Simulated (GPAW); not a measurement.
Entries from a set of simulations; values are calculated unless marked as measured.

```xyz
16
Lattice="9.000 0.000 0.000 0.000 9.000 0.000 0.000 0.000 39.688" Properties=species:S:1:pos:R:3 subject="A Ag chain with two C atoms in line: relaxation, then transmission at several levels" method="GPAW LCAO, PAW setups; Landauer transmission from Green's functions with principal layers (ASE), zero bias (and 2 further levels or steps)" program="GPAW 26.7.0" settings_of_one_run="DZP basis, PBE, grid spacing 0.2 Å, smearing width 0.1 eV, energies (-2, 2, 0.025) eV, broadening 0.0001 eV, 1×1×2 SCF mesh, 11 k-points along the leads, period 10.64 Å, temperature 300 K, bias (0.1, 0.2, 0.5, 1, 1.5, 2) V" cost="7 runs, 21 min in all on 1 thread of Arm Neoverse V1, shared host (the runs of this entry)" notes="The leads kept an estimated spacing and the cell its length, so the junction may be under some tension or compression. The geometry comes from the orbital basis, which tends to overbind, and kept the symmetry of the start, so a structure of lower symmetry may lie lower. The currents use the zero-bias T(E) throughout, which holds only while the bias is small against the distance to the nearest feature." conductance="0.204 G₀" transmission_at_the_fermi_level_mean_of_the_spins="0.203" thermopower="16.3 μV/K" open_channels_of_the_lead_there="1"
Ag    4.500    4.500    1.330
Ag    4.500    4.500    3.990
Ag    4.500    4.500    6.650
Ag    4.500    4.500    9.310
Ag    4.500    4.500   11.970
Ag    4.500    4.500   14.630
Ag    4.500    4.500   17.231
C     4.500    4.500   19.211
C     4.500    4.500   20.478
Ag    4.500    4.500   22.457
Ag    4.500    4.500   25.058
Ag    4.500    4.500   27.718
Ag    4.500    4.500   30.378
Ag    4.500    4.500   33.038
Ag    4.500    4.500   35.698
Ag    4.500    4.500   38.358
```

```xyz
14
Lattice="9.000 0.000 0.000 0.000 9.000 0.000 0.000 0.000 30.200" Properties=species:S:1:pos:R:3 subject="BN in line between two Cu chains: relaxation, then transmission at several levels" method="GPAW LCAO, PAW setups; Landauer transmission from Green's functions with principal layers (ASE), zero bias (and 2 further levels or steps)" program="GPAW 26.7.0" settings_of_one_run="DZP basis, PBE, grid spacing 0.18 Å, smearing width 0.1 eV, energies (-2, 2, 0.025) eV, broadening 0.0001 eV, 1×1×3 SCF mesh, 16 k-points along the leads, period 6.9 Å, temperature 300 K, bias (0.1, 0.2, 0.5, 1, 1.5, 2) V" cost="7 runs, 11 min in all on 1 thread of Arm Neoverse V1, shared host (the runs of this entry)" notes="The leads kept an estimated spacing and the cell its length, so the junction may be under some tension or compression. The geometry comes from the orbital basis, which tends to overbind, and kept the symmetry of the start, so a structure of lower symmetry may lie lower. The currents use the zero-bias T(E) throughout, which holds only while the bias is small against the distance to the nearest feature." conductance="0.195 G₀" transmission_at_the_fermi_level_mean_of_the_spins="0.190"
Cu    4.500    4.500    1.150
Cu    4.500    4.500    3.450
Cu    4.500    4.500    5.750
Cu    4.500    4.500    8.050
Cu    4.500    4.500   10.350
Cu    4.500    4.500   12.658
B     4.500    4.500   14.530
N     4.500    4.500   15.824
Cu    4.500    4.500   17.598
Cu    4.500    4.500   19.850
Cu    4.500    4.500   22.150
Cu    4.500    4.500   24.450
Cu    4.500    4.500   26.750
Cu    4.500    4.500   29.050
```

[Logs are printed without paths, hosts, clocks, repeated set-up lines and the standing remarks that a program may print on its own settings, such as how far it seeks lower states.]

[Hosts, paths, dates, database ids (printed as entryN), source tags and the programs' standing remarks are cut or masked in the printed files.]
